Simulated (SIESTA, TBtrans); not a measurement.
# 21 atomic layers of CdS(001), S-terminated, between Au(100) leads (relaxed at zero bias, lead layers held): electron transport, part 2 of 3

A study of how the conductance of 21 atomic layers of CdS(001), S-terminated, between Au(100) leads (relaxed at zero bias, lead layers held) changes with the level of theory. The current runs along the third cell vector; the first and last atoms are layers of the leads.

SIESTA 5.4.2 and TBtrans 5.4.2; PBE, numerical atomic orbitals (DZP), PseudoDojo norm-conserving files converted to PSML; other levels are named step by step (the session's first sound run).

So far. Step 2 (Relaxing the channel): The path lists 10 of the run's 11 geometries; the energy of the last one is missing from the table. From the first geometry to the last the energy changes by -1.21 eV. Step 3 (Bulk run of the lead): SIESTA lists orbital radii in bohr. The longest on the lead's atoms, 6.13 bohr, is 3.24 Å, so two such orbitals overlap up to 6.49 Å; the nearest atoms of layers two apart are 10.63 Å apart.

## Step 4: The junction at zero bias, case PBE, DZP, periodic

This step: PBE, numerical atomic orbitals (DZP), PseudoDojo norm-conserving files converted to PSML; periodic run of the junction (SIESTA 5.4.2).

System of this step: 21 atomic layers of CdS(001), S-terminated, between Au(100) leads as built, then relaxed. The cell holds 47 atoms: 26 Au, 11 S and 10 Cd. Its edges and angles: a = 4.170 Å, b = 4.170 Å, c = 57.635 Å, α = 90.0°, β = 90.0°, γ = 90.0°. Regions: left electrode layer, 8 atoms (8 Au); scattering region, 31 atoms (10 Au, 11 S and 10 Cd); right electrode layer, 8 atoms (8 Au). The structure's axis is c.

The junction runs as a periodic cell, and its Hamiltonian is saved for the transmission.

DEV.fdf

```
SystemLabel DEV
NumberOfAtoms 47
NumberOfSpecies 3
%block ChemicalSpeciesLabel
  1 79 Au
  2 16 S
  3 48 Cd
%endblock ChemicalSpeciesLabel
LatticeConstant 1.0 Ang
%block LatticeVectors
  4.170000 0.000000 0.000000
  0.000000 4.170000 0.000000
  0.000000 0.000000 57.634690
%endblock LatticeVectors
AtomicCoordinatesFormat Ang
%block AtomicCoordinatesAndAtomicSpecies
  0.000000 0.000000 1.042500 1
  2.085000 2.085000 1.042500 1
  2.085000 0.000000 3.127500 1
  0.000000 2.085000 3.127500 1
  0.000000 0.000000 5.212500 1
  2.085000 2.085000 5.212500 1
  2.085000 0.000000 7.297500 1
  0.000000 2.085000 7.297500 1
  -0.000001 0.000001 9.307558 1
  2.084999 2.084998 9.302373 1
  2.085000 0.000000 11.216365 1
  -0.000002 2.085005 11.427785 1
  0.000000 0.000001 13.081592 2
  2.085000 -0.000004 14.525647 3
  2.084999 2.085000 15.948008 2
  -0.000003 2.085000 17.393189 3
  0.000000 0.000001 18.842245 2
  2.085000 0.000003 20.316882 3
  2.085000 2.085001 21.796437 2
  -0.000001 2.084999 23.292102 3
  0.000001 0.000000 24.785140 2
  2.085002 -0.000002 26.281213 3
  2.085000 2.085000 27.776490 2
  -0.000001 2.085000 29.270715 3
  -0.000000 -0.000000 30.768000 2
  2.085002 -0.000001 32.259541 3
  2.084999 2.084999 33.755280 2
  -0.000004 2.084998 35.232520 3
  0.000000 0.000000 36.706615 2
  2.085001 -0.000001 38.153897 3
  2.085001 2.085000 39.599011 2
  0.000000 2.085000 41.024776 3
  0.000000 0.000001 42.476659 2
  2.084999 0.000002 44.140224 1
  0.000001 2.084999 44.354978 1
  -0.000005 -0.000001 46.284509 1
  2.084999 2.085000 46.288064 1
  2.084998 -0.000002 48.310528 1
  0.000002 2.084999 48.303912 1
  0.000000 0.000000 50.337190 1
  2.085000 2.085000 50.337190 1
  2.085000 0.000000 52.422190 1
  0.000000 2.085000 52.422190 1
  0.000000 0.000000 54.507190 1
  2.085000 2.085000 54.507190 1
  2.085000 0.000000 56.592190 1
  0.000000 2.085000 56.592190 1
%endblock AtomicCoordinatesAndAtomicSpecies
XC.Functional GGA
XC.Authors PBE
PAO.BasisSize DZP
PAO.EnergyShift 0.01 Ry
PAO.SplitNorm 0.15
Mesh.Cutoff 300 Ry
ElectronicTemperature 300 K
Spin non-polarized
MaxSCFIterations 200
SCF.MustConverge true
SCF.DM.Tolerance 0.0001
SCF.H.Tolerance 0.001 eV
SCF.Mixer.Method Pulay
SCF.Mixer.Weight 0.05
SCF.Mixer.History 10
WriteMullikenPop 1
%block kgrid.MonkhorstPack
  6 0 0 0.0
  0 6 0 0.0
  0 0 2 0.0
%endblock kgrid.MonkhorstPack
%block TS.Elecs
  Left
  Right
%endblock TS.Elecs
%block TS.Elec.Left
  HS ELEC.TSHS
  DM-init bulk
  chemical-potential Left
  semi-inf-direction -A3
  electrode-position 1
  bulk true
  Eta 0.0001 eV
  Out-of-core true
  tbt.Out-of-core false
%endblock TS.Elec.Left
%block TS.Elec.Right
  HS ELEC.TSHS
  DM-init bulk
  chemical-potential Right
  semi-inf-direction +A3
  electrode-position end -1
  bulk true
  Eta 0.0001 eV
  Out-of-core true
  tbt.Out-of-core false
%endblock TS.Elec.Right
%block TS.ChemPots
  Left
  Right
%endblock TS.ChemPots
%block TS.ChemPot.Left
  mu V/2
  contour.eq
    begin
      C-Left
      T-Left
    end
%endblock TS.ChemPot.Left
%block TS.Contour.C-Left
  part circle
  from -130.0 eV + V/2 to -10 kT + V/2
  points 40
  method g-legendre
%endblock TS.Contour.C-Left
%block TS.Contour.T-Left
  part tail
  from prev to inf
  points 10
  method g-fermi
%endblock TS.Contour.T-Left
%block TS.ChemPot.Right
  mu -V/2
  contour.eq
    begin
      C-Right
      T-Right
    end
%endblock TS.ChemPot.Right
%block TS.Contour.C-Right
  part circle
  from -130.0 eV - V/2 to -10 kT - V/2
  points 40
  method g-legendre
%endblock TS.Contour.C-Right
%block TS.Contour.T-Right
  part tail
  from prev to inf
  points 10
  method g-fermi
%endblock TS.Contour.T-Right
TS.Elecs.Neglect.Principal true
TS.Contours.Eq.Pole 2.5 eV
%block TS.Contours.nEq
  neq
%endblock TS.Contours.nEq
%block TS.Contour.nEq.neq
  part line
  from -|V|/2 - 5 kT to |V|/2 + 5 kT
  delta 0.02 eV
  method mid-rule
%endblock TS.Contour.nEq.neq
Diag.ParallelOverK true
SaveElectrostaticPotential true
DM.UseSaveDM true
SolutionMethod diagon
TS.HS.Save true
```

Launch:

```console
$ OMP_NUM_THREADS=1 mpirun -n 4 siesta DEV.fdf > periodic.scf0.out
```

Log:

```text
[set-up: chosen lines alone; mixer, timer, moment and ruler lines and repeats of a warning are left out throughout]
                           *  WELCOME TO SIESTA  *
reinit: Reading from file DEV.fdf
reinit: System Label: DEV
Semicore shell(s) with  8 electrons included in the valence for Au
Semicore shell(s) with  8 electrons included in the valence for Cd
# WARNING: This information might be incomplete!
siesta: System type = bulk
initatomlists: Number of atoms, orbitals, and projectors:     47   827  1028
redata: Spin configuration                          = none
redata: Mesh Cutoff                                 =   300.0000 Ry
redata: Max. number of SCF Iter                     =      200
Total number of electrons:   760.000000
siesta: k-grid: Number of k-points = 46
Attempting to read DM from file... Failed...
InitMesh: MESH = 48 x 48 x 640 = 1474560
InitMesh: Mesh cutoff (required, used) =   300.000   340.796 Ry
[...]
iscf     Eharris(eV)        E_KS(eV)     FreeEng(eV)     dDmax    Ef(eV) dHmax(eV)
   scf:    1  -151344.552116  -154319.670277  -154319.719329  1.749562 -0.125175297.753046
   scf:    2   932780.541244   193602.361563   193602.286145 22.723598  1.088883**********
   scf:    3  -136878.821899  -155293.230881  -155293.288584 22.691841 -0.575282170.721383
   scf:    4  -155634.383309  -155592.511565  -155592.542729  1.121649 -0.666019113.922735
   scf:    5  -155615.901911  -155650.786802  -155650.811639  0.215169 -0.819593 93.788081
   scf:    6  -155736.225725  -155721.416624  -155721.443342  0.166200 -0.903295 54.573203
   scf:    7  -155832.475108  -155790.899842  -155790.923390  0.183831 -1.419055 18.988212
   scf:    8  -155826.512746  -155813.417005  -155813.431739  0.194024 -1.834606 12.740727
   scf:    9  -155827.546966  -155822.462638  -155822.473901  0.179563 -2.204865  6.590373
   scf:   10  -155824.034973  -155824.146626  -155824.157354  0.097993 -2.279896  2.023197
   scf:   11  -155824.394149  -155824.333229  -155824.344812  0.023535 -2.246693  2.878366
   scf:   12  -155824.551202  -155824.482504  -155824.494090  0.030090 -2.291074  0.896002
   scf:   13  -155824.512104  -155824.506842  -155824.518370  0.012592 -2.317529  0.565851
   scf:   14  -155824.508966  -155824.514150  -155824.525865  0.003739 -2.326235  0.847822
   scf:   15  -155824.517697  -155824.516621  -155824.528428  0.004062 -2.345335  0.872745
   scf:   16  -155824.522602  -155824.519780  -155824.531596  0.001280 -2.351741  0.747592
   scf:   17  -155824.509576  -155824.518662  -155824.530456  0.010755 -2.413223  0.383051
   scf:   18  -155824.521471  -155824.526469  -155824.538194  0.009624 -2.405285  0.280702
   scf:   19  -155824.527118  -155824.529376  -155824.541081  0.003570 -2.407878  0.187283
   scf:   20  -155824.529837  -155824.529708  -155824.541411  0.000870 -2.413450  0.080545
   scf:   21  -155824.529749  -155824.529760  -155824.541461  0.000333 -2.416288  0.018674
   scf:   22  -155824.529908  -155824.529843  -155824.541548  0.000389 -2.415838  0.012264
   scf:   23  -155824.529887  -155824.529869  -155824.541581  0.000309 -2.416106  0.007038
   scf:   24  -155824.529914  -155824.529893  -155824.541601  0.000208 -2.415974  0.006128
   scf:   25  -155824.529923  -155824.529909  -155824.541613  0.000223 -2.415604  0.005041
   scf:   26  -155824.529920  -155824.529915  -155824.541618  0.000152 -2.415342  0.002488
   scf:   27  -155824.529918  -155824.529917  -155824.541619  0.000056 -2.415308  0.001535
   scf:   28  -155824.529919  -155824.529918  -155824.541620  0.000040 -2.415071  0.001025
   scf:   29  -155824.529918  -155824.529918  -155824.541620  0.000016 -2.414979  0.000764
SCF Convergence by DM+H criterion
max |DM_out - DM_in|         :     0.0000161529
max |H_out - H_in|      (eV) :     0.0007637351
SCF cycle converged after 29 iterations
[...]
siesta: E_KS(eV) =          -155824.5299
[...]
Max    0.384747    constrained
[...]
siesta: Final energy (eV):
siesta:  Band Struct. =  -24518.672418
siesta:       Kinetic =   48006.318105
siesta:       Hartree =  509274.422400
siesta:         Edftu =       0.000000
siesta:       Eso     =       0.000000
siesta:    Ext. field =       0.000000
siesta:         Exch. =  -24459.031589
siesta:         Corr. =   -1511.621756
siesta:     Bulk bias =       0.000000
siesta:   Exch.-corr. =  -25970.653345
siesta:  Ion-electron =-1071196.324895
siesta:       Ion-ion =  384061.707817
siesta:       Ekinion =       0.000000
siesta: D3 dispersion =       0.000000
siesta:         Total = -155824.529918
siesta:         Fermi =      -2.414979
[...]
WARNING: BASIS_ENTHALPY and BASIS_HARRIS_ENTHALPY files are deprecated. They will be removed in future releases.
[...]
Job completed
Job completed
```

It took 19 min on 4 MPI ranks of Intel Xeon Platinum 8259CL at 2.50GHz (Skylake/Cascade Lake), shared host; peak memory 1.6 GiB.

Numbers from this step:

```yaml
free_energy: -155824.5416 eV
fermi_energy: -2.415 eV
orbitals: 827
lead_step: -0.02265 eV
```

This run is periodic; the leads' self-energies come in only at the next step. Counted from each run's Fermi level, the end layer's on-site energies lie 0.023 eV from those of the bulk electrode, a small step on average.

## Step 5: T(E) at 0 V, case PBE, DZP, periodic

This step: PBE, numerical atomic orbitals (DZP), PseudoDojo norm-conserving files converted to PSML; Hamiltonian of the periodic cell between leads' self-energies (TBtrans 5.4.2).

T(E) comes from the Green function of the saved Hamiltonian with both leads attached, energy by energy.

TBT.fdf

```
TS.Voltage 0 eV
TBT.HS DEV.TSHS
%block TBT.k
  8 0 0 0.0
  0 8 0 0.0
  0 0 1 0.0
%endblock TBT.k
%block TBT.Contour.line
  from -1.02 eV to 1.02 eV
  delta 0.04 eV
  method mid-rule
%endblock TBT.Contour.line
TBT.T.Bulk true
TBT.DOS.Gf true
TBT.T.Eig 3
TBT.Elecs.Eta 0.0001 eV
%include DEV.fdf
```

Launch:

```console
$ OMP_NUM_THREADS=1 mpirun -n 4 tbtrans TBT.fdf > periodic.tbt0.out
```

Log:

```text
[set-up: chosen lines alone; mixer, timer, moment and ruler lines and repeats of a warning are left out throughout]
                           *  WELCOME TO TBtrans  *
reinit: Reading from file TBT.fdf
reinit: System Label: DEV
tbt: Number of transport k-points = 34
tbt: Electronic temperature (reference)             =  300.0000 K
tbt: No applied bias
tbt:           >> Electrodes <<
tbt: >> Left
tbt:   Chemical shift                               =    0.000000 eV
tbt:   Electronic temperature                       =  300.000000 K
tbt:   Electrode self-energy imaginary Eta          =  0.1000E-03 eV
tbt: >> Right
tbt:   Chemical shift                               =    0.000000 eV
tbt:   Electronic temperature                       =  300.000000 K
tbt:   Electrode self-energy imaginary Eta          =  0.1000E-03 eV
ts:              >> TBtrans contour <<
 Left principal cell is perfect!
 Right principal cell is perfect!
Region (31): [A]-device
  [ 9 -- 39 ]
  [ 1 -- 8 ]
  [ 9 -- 14 ]
  [ 40 -- 47 ]
  [ 34 -- 39 ]
Region (7): [TRI] device region
tbt: [memory] sum of electrode and sparse: 10.805 MB
tbt: Estimated file size of DEV.TBT.nc: 5.519 MB
[...]
Currents (ensure entire Fermi function window):
Left -> Right, V [V] / I [A]:  0.00000     V /  0.00000     A
Left -> Right, V [V] / P [W]:  0.00000     V /  0.00000     W
```

Run time: 3.9 min. Hardware: 4 MPI ranks; peak memory 0.25 GiB.

This step gave:

```yaml
transmission_at_the_fermi_level: 3.86e-4
open_channels_of_the_lead: 1.827
conductance: 4.50e-4 G₀
conductance_per_area: 2.01e11 S/m²
thermopower: -81.88 μV/K
```

One spin. Table of transmission by energy, zero at the Fermi level:

```csv
energy (eV),transmission
-1.000,5.4e-4
-0.920,2.9e-4
-0.880,2.3e-4
-0.800,1.5e-4
-0.720,1.1e-4
-0.640,8.8e-5
-0.600,8.1e-5
-0.520,7.3e-5
-0.440,7.2e-5
-0.360,7.7e-5
-0.320,8.2e-5
-0.240,1.0e-4
-0.160,1.4e-4
-0.120,1.7e-4
-0.040,2.8e-4
0.000,3.9e-4
0.040,5.6e-4
0.120,0.00149
0.160,0.00282
0.240,0.0125
0.280,0.0152
0.320,0.0105
0.360,0.00692
0.440,0.00434
0.520,0.00417
0.600,0.00568
0.640,0.00755
0.720,0.0180
0.800,0.0692
0.880,0.0240
0.920,0.0207
1.000,0.0264
```

At the mean Fermi level; k in fractions of b1, b2. Transmission by k:

```csv
k1,k2,weight,t
-0.375,0,0.03125,1.26e-7
-0.25,0,0.03125,2.32e-7
-0.125,0,0.03125,3.45e-7
0,0,0.01562,0.0247
0.5,0,0.01562,1.31e-7
-0.375,0.125,0.03125,6.92e-10
-0.25,0.125,0.03125,1.47e-9
-0.125,0.125,0.03125,1.59e-10
0,0.125,0.03125,3.46e-7
0.125,0.125,0.03125,1.59e-10
0.25,0.125,0.03125,1.47e-9
0.375,0.125,0.03125,6.92e-10
0.5,0.125,0.03125,5.16e-10
-0.375,0.25,0.03125,1.79e-13
-0.25,0.25,0.03125,1.73e-12
-0.125,0.25,0.03125,1.41e-9
0,0.25,0.03125,2.21e-7
0.125,0.25,0.03125,1.41e-9
0.25,0.25,0.03125,1.73e-12
0.375,0.25,0.03125,1.79e-13
0.5,0.25,0.03125,5.99e-14
-0.375,0.375,0.03125,1.22e-11
-0.25,0.375,0.03125,1.84e-13
-0.125,0.375,0.03125,7.32e-10
0,0.375,0.03125,1.31e-7
0.125,0.375,0.03125,7.32e-10
0.25,0.375,0.03125,1.84e-13
0.375,0.375,0.03125,1.22e-11
0.5,0.375,0.03125,1.40e-12
-0.375,0.5,0.03125,1.36e-12
-0.25,0.5,0.03125,5.29e-14
-0.125,0.5,0.03125,4.92e-10
0,0.5,0.01562,1.23e-7
0.5,0.5,0.01562,3.71e-19
```

Mulliken DOS an atom, one spin over height of the atomic layer and energy from the Fermi level.

log10 of the mean of each cell in states/eV. Values, 12 rows by 16 columns:
```
-0.9 -1.1 -1.4 -1.9 -2.1 -2.1 -2.2 -2.2 -2.1 -2.1 -2.1 -2.0 -1.7 -1.2 -1.0 -0.9
-0.9 -1.0 -1.4 -1.7 -1.7 -1.6 -1.6 -1.6 -1.5 -1.6 -1.7 -1.8 -1.6 -1.2 -0.9 -0.8
-0.9 -1.0 -1.5 -2.0 -2.3 -2.6 -2.7 -2.7 -2.7 -2.6 -2.4 -2.2 -1.7 -1.2 -0.9 -0.9
-0.9 -1.0 -1.5 -2.1 -2.5 -2.7 -2.8 -2.9 -2.8 -2.8 -2.7 -2.3 -1.8 -1.2 -0.9 -0.9
-0.9 -1.0 -1.5 -2.1 -2.3 -2.4 -2.4 -2.4 -2.3 -2.3 -2.4 -2.2 -1.7 -1.2 -0.9 -0.9
-0.9 -1.0 -1.6 -2.2 -2.6 -3.0 -3.1 -3.1 -3.0 -3.0 -2.8 -2.4 -1.8 -1.2 -0.9 -0.9
-0.9 -1.0 -1.6 -2.2 -2.7 -3.2 -3.5 -3.6 -3.5 -3.4 -3.0 -2.4 -1.8 -1.2 -0.9 -0.8
-0.9 -1.0 -1.6 -2.2 -2.7 -3.3 -3.7 -3.9 -3.7 -3.5 -3.1 -2.4 -1.7 -1.1 -0.9 -0.9
-0.9 -0.9 -1.5 -2.1 -2.7 -3.2 -3.7 -3.9 -3.8 -3.5 -3.0 -2.3 -1.7 -1.1 -0.9 -0.8
-0.8 -0.6 -1.5 -2.0 -2.5 -3.1 -3.6 -3.8 -3.7 -3.3 -2.9 -2.2 -1.6 -0.8 -0.7 -0.9
-0.7 -0.5 -1.3 -1.9 -2.3 -2.8 -3.3 -3.6 -3.4 -3.0 -2.6 -2.0 -1.4 -0.7 -0.6 -0.9
-0.8 -0.6 -1.3 -1.8 -2.1 -2.5 -2.9 -3.1 -3.0 -2.7 -2.4 -1.9 -1.4 -0.8 -0.7 -0.9
```
Columns: height of the atomic layer (Å) from 9.30 to 48.3 (not evenly spaced); rows upwards: energy from the Fermi level (eV) from -1 to 1.

One spin. Table of open channels of the lead by energy, zero at the Fermi level:

```csv
energy (eV),open channels of the lead
-1.000,1.58
-0.920,1.58
-0.880,1.58
-0.800,1.70
-0.720,1.70
-0.640,1.76
-0.600,1.76
-0.520,1.76
-0.440,1.76
-0.360,1.76
-0.320,1.70
-0.240,1.70
-0.160,1.83
-0.120,1.83
-0.040,1.83
0.000,1.83
0.040,1.83
0.120,1.83
0.160,2.01
0.240,2.01
0.320,2.01
0.360,2.01
0.440,2.01
0.520,2.01
0.600,2.01
0.640,1.89
0.720,2.01
0.800,2.14
0.880,2.14
0.920,2.14
1.000,1.89
```

One spin; device region. The density of states, device by energy, zero at the Fermi level; read off at these points:

```csv
energy (eV),"density of states, device (states/eV)"
-1.000,2.42
-0.920,2.38
-0.880,2.81
-0.800,2.39
-0.760,3.47
-0.720,2.97
-0.600,2.28
-0.520,1.99
-0.440,1.85
-0.320,1.50
-0.240,1.50
-0.200,1.83
-0.160,1.76
-0.040,1.66
0.000,1.64
0.040,1.61
0.160,1.61
0.240,1.70
0.320,1.67
0.440,1.63
0.520,1.63
0.600,1.61
0.720,1.92
0.800,2.30
0.920,1.70
1.000,1.53
```

The eigenchannel transmission, channel 1 by energy, zero at the Fermi level:

```csv
energy (eV),"eigenchannel transmission, channel 1"
-1.000,5.4e-4
-0.960,3.9e-4
-0.880,2.3e-4
-0.840,1.8e-4
-0.800,1.5e-4
-0.720,1.1e-4
-0.680,9.7e-5
-0.640,8.8e-5
-0.560,7.6e-5
-0.520,7.3e-5
-0.440,7.2e-5
-0.400,7.3e-5
-0.360,7.7e-5
-0.280,9.0e-5
-0.240,1.0e-4
-0.200,1.2e-4
-0.120,1.7e-4
-0.080,2.1e-4
-0.040,2.8e-4
0.000,3.9e-4
0.040,5.6e-4
0.080,8.8e-4
0.120,0.00149
0.200,0.00600
0.240,0.0125
0.280,0.0152
0.360,0.00692
0.400,0.00515
0.440,0.00434
0.520,0.00417
0.560,0.00466
0.640,0.00755
0.680,0.0110
0.720,0.0180
0.800,0.0692
0.840,0.0350
0.880,0.0240
0.960,0.0216
1.000,0.0264
```

The conductance is 4.5e-4 G0. That is a thermal mean; T at the Fermi level itself gives 3.9e-4 G0. At the Fermi level one eigenchannel carries it, with T = 3.9e-4 (means over the transverse mesh). The thermopower is negative, since T(E) rises through the Fermi level. A single transverse k-point gives 100 % of T at the Fermi level, so the value hangs on the mesh. By hand: With G0 = 2e²/h = 77.48 µS, G = 4.5e-4 × 77.48 µS = 0.0349 µS, a resistance of 28.7 MΩ a cell. Mott's formula S = −(π²k²T/3e) d ln T/dE has the factor 7.33 µV/K × eV at 300 K; T(−0.05 eV) = 2.63e-4 and T(+0.05 eV) = 6.41e-4 give a slope of 8.90 per eV and S ≈ -65.3 µV/K, against -81.9 from the full integral. Per area that is a resistance of 4.99 Ω µm². The largest transmission lies at normal incidence, 0.025.

## Step 6: The junction at zero bias, case basis SZP

This step: PBE, numerical atomic orbitals (SZP), PseudoDojo norm-conserving files converted to PSML; periodic run of the junction (SIESTA 5.4.2).

Changed here: basis SZP. A smaller basis is cheaper as a rule and a larger one more complete; the conductance shows what that is worth. The electrode was run again at this level first.

DEV.fdf: that of step 4 with these lines changed.

```diff
@@ -66,3 +66,3 @@
 XC.Authors PBE
-PAO.BasisSize DZP
+PAO.BasisSize SZP
 PAO.EnergyShift 0.01 Ry
```

Launch:

```console
$ OMP_NUM_THREADS=1 mpirun -n 4 siesta DEV.fdf > szp.scf0.out
```

Log:

```text
[...]
initatomlists: Number of atoms, orbitals, and projectors:     47   567  1028
siesta: k-grid: Number of k-points = 46
Attempting to read DM from file... Failed...
InitMesh: MESH = 48 x 48 x 640 = 1474560
[...]
iscf     Eharris(eV)        E_KS(eV)     FreeEng(eV)     dDmax    Ef(eV) dHmax(eV)
[...]
scf:   27  -155809.575007  -155809.575008  -155809.584363  0.000085 -2.309633  0.003663
   scf:   28  -155809.575013  -155809.575011  -155809.584365  0.000095 -2.309570  0.001294
   scf:   29  -155809.575011  -155809.575011  -155809.584365  0.000015 -2.309591  0.001121
   scf:   30  -155809.575013  -155809.575012  -155809.584366  0.000027 -2.309639  0.000589
[...]
SCF Convergence by DM+H criterion
max |DM_out - DM_in|         :     0.0000269219
max |H_out - H_in|      (eV) :     0.0005888589
SCF cycle converged after 30 iterations
siesta:         Total = -155809.575012
siesta:         Fermi =      -2.309639
Job completed
```

Wall time 6.9 min (4 MPI ranks); peak memory 1.3 GiB.

Numbers from this step:

- free energy: -155809.5844 eV
- Fermi energy: -2.310 eV
- orbitals: 567
- lead step: -0.02243 eV

Counted from each run's Fermi level, the end layer's on-site energies lie 0.022 eV from those of the bulk electrode, a small step on average. The largest force on an atom between the electrode layers is 0.46 eV/Å.

(Continued in part 3 of 3.)

[Logs are printed without paths, hosts, clocks, repeated set-up lines and the standing remarks that a program may print on its own settings, such as how far it seeks lower states.]

[Hosts, paths, dates, database ids (printed as entryN), source tags and the programs' standing remarks are cut or masked in the printed files.]

[The hand estimate by Mott's formula is printed only where it lies within 25 % of the full integral.]
